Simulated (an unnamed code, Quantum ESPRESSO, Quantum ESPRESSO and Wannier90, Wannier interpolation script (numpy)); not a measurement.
## 1 ML Ni on Ta(110), 1 substrate layers: intrinsic Hall effects

Wanted: a Wannier model of 1 ML Ni on Ta(110), 1 substrate layers with spin–orbit coupling, checked against the run, and its Hall response.

Program: Quantum ESPRESSO and Wannier90. Level of theory: PBE, plane waves, spinors with spin–orbit coupling; Wannier interpolation. Results are calculated unless marked as measured.

### Step 1. Starting point

The cell holds 2 atoms: 1 Ta and 1 Ni. Cell: a = 2.860 Å, b = 2.860 Å, c = 16.098 Å, α = 90.0°, β = 90.0°, γ = 109.5°. pseudomorphic film on the measured substrate lattice, hard-sphere layer spacings, unrelaxed, 14 A of vacuum. Vacuum lies along c.

 

### Step 2. Self-consistent run

Without spin–orbit coupling the anomalous Hall conductivity of a collinear magnet vanishes, so the run uses two-component states. It also sets the energy scale for the windows of the Wannier step. With the coupling on, the direction of the moments lowers the symmetry and decides which components may be finite.

Starting order: parallel moments, majority spin along (0.00, 0.00, 1.00).

scf.in reads:

```
&control
  calculation = 'scf', prefix = 'w', outdir = './tmp', pseudo_dir = './pseudo'
/
&system
  ibrav = 0, nat = 2, ntyp = 2
  ecutwfc = 66
  occupations = 'smearing', smearing = 'mv', degauss = 0.009996
  nbnd = 55
  noncolin = .true., lspinorb = .true.
  starting_magnetization(2) = 0.083, angle1(2) = 0.0000, angle2(2) = 0.0000
/
&electrons
  conv_thr = 1e-09, mixing_beta = 0.4, mixing_mode = 'plain', electron_maxstep = 100
/
CELL_PARAMETERS angstrom
 1.65128000 -2.33526300 0.00000000
 1.65128000 2.33526300 0.00000000
 0.00000000 0.00000000 16.09820000
ATOMIC_SPECIES
 Ta 1.0 Ta.upf
 Ni 1.0 Ni.upf
ATOMIC_POSITIONS crystal
 Ta 0.00000000 0.00000000 0.43483100
 Ni 0.50000000 0.50000000 0.56516900
K_POINTS automatic
 8 8 1 0 0 0
```

Started as:

```
$ OMP_NUM_THREADS=1 mpirun -n 2 pw.x -nk 2 -in scf.in > scf.out
```

Log:

```text
[excerpt: banner, timings and solver notes left out]
Program PWSCF v.7.5 starts
     bravais-lattice index     =            0
     lattice parameter (alat)  =       5.4048  a.u.
     unit-cell volume          =     837.8387 (a.u.)^3
     number of atoms/cell      =            2
     number of atomic types    =            2
     number of electrons       =        31.00
     number of Kohn-Sham states=           55
     kinetic-energy cutoff     =      66.0000  Ry
     charge density cutoff     =     264.0000  Ry
     scf convergence threshold =      1.0E-09
     mixing beta               =       0.4000
     number of iterations used =            8  plain     mixing
     Exchange-correlation= PBE
                           (   1   4   3   4   0   0   0)
     Noncollinear calculation with spin-orbit
     celldm(1)=   5.404808  celldm(2)=   0.000000  celldm(3)=   0.000000
     celldm(4)=   0.000000  celldm(5)=   0.000000  celldm(6)=   0.000000
     crystal axes: (cart. coord. in units of alat)
               a(1) = (   0.577350  -0.816497   0.000000 )
               a(2) = (   0.577350   0.816497   0.000000 )
               a(3) = (   0.000000   0.000000   5.628542 )
     reciprocal axes: (cart. coord. in units 2 pi/alat)
               b(1) = (  0.866026 -0.612372  0.000000 )
[... cut ...]
     estimated scf accuracy    <       0.00000053 Ry
     total magnetization       =     0.00     0.00     0.00 Bohr mag/cell
     absolute magnetization    =     0.01 Bohr mag/cell
     iteration # 85     ecut=    66.00 Ry     beta= 0.40
     total energy              =    -465.69286949 Ry
     estimated scf accuracy    <       0.00000029 Ry
     total magnetization       =     0.00    -0.00     0.00 Bohr mag/cell
     absolute magnetization    =     0.01 Bohr mag/cell
     iteration # 86     ecut=    66.00 Ry     beta= 0.40
     total energy              =    -465.69286920 Ry
     estimated scf accuracy    <       0.00000026 Ry
     total magnetization       =     0.00     0.00     0.00 Bohr mag/cell
     absolute magnetization    =     0.01 Bohr mag/cell
     iteration # 87     ecut=    66.00 Ry     beta= 0.40
     total energy              =    -465.69286993 Ry
     estimated scf accuracy    <       0.00000025 Ry
     total magnetization       =    -0.00     0.00     0.00 Bohr mag/cell
     absolute magnetization    =     0.01 Bohr mag/cell
     iteration # 88     ecut=    66.00 Ry     beta= 0.40
     total energy              =    -465.69286804 Ry
     estimated scf accuracy    <       0.00000041 Ry
     total magnetization       =    -0.00     0.00     0.00 Bohr mag/cell
     absolute magnetization    =     0.01 Bohr mag/cell
     iteration # 89     ecut=    66.00 Ry     beta= 0.40
     iteration # 89     ecut=    66.00 Ry     beta= 0.40
```

It took 27 min on 2 MPI ranks of Arm Neoverse V1, shared host.

The run was cut off at its time limit.

### Step 3. Outcome

| Property | Result |
| --- | --- |
| Hall conductivities | none obtained |

What this shows: The self-consistent run was stopped at its time limit, so no Wannier model was built.

[Logs and program files are shortened in this print: banners, set-up blocks, solver, clock and traceback lines can be left out without a mark of their own.]

[Logs are printed without paths, hosts, clocks, repeated set-up lines and the standing remarks that a program may print on its own settings, such as how far it seeks lower states.]

[Hosts, paths, dates, database ids (printed as entryN), source tags and the programs' standing remarks are cut or masked in the printed files.]

[Where a cell is said to come from a database of computed structures, the database is the Materials Project.]

[Lattice constants of own cells that a recipe calls measured were typed without a cited source.]
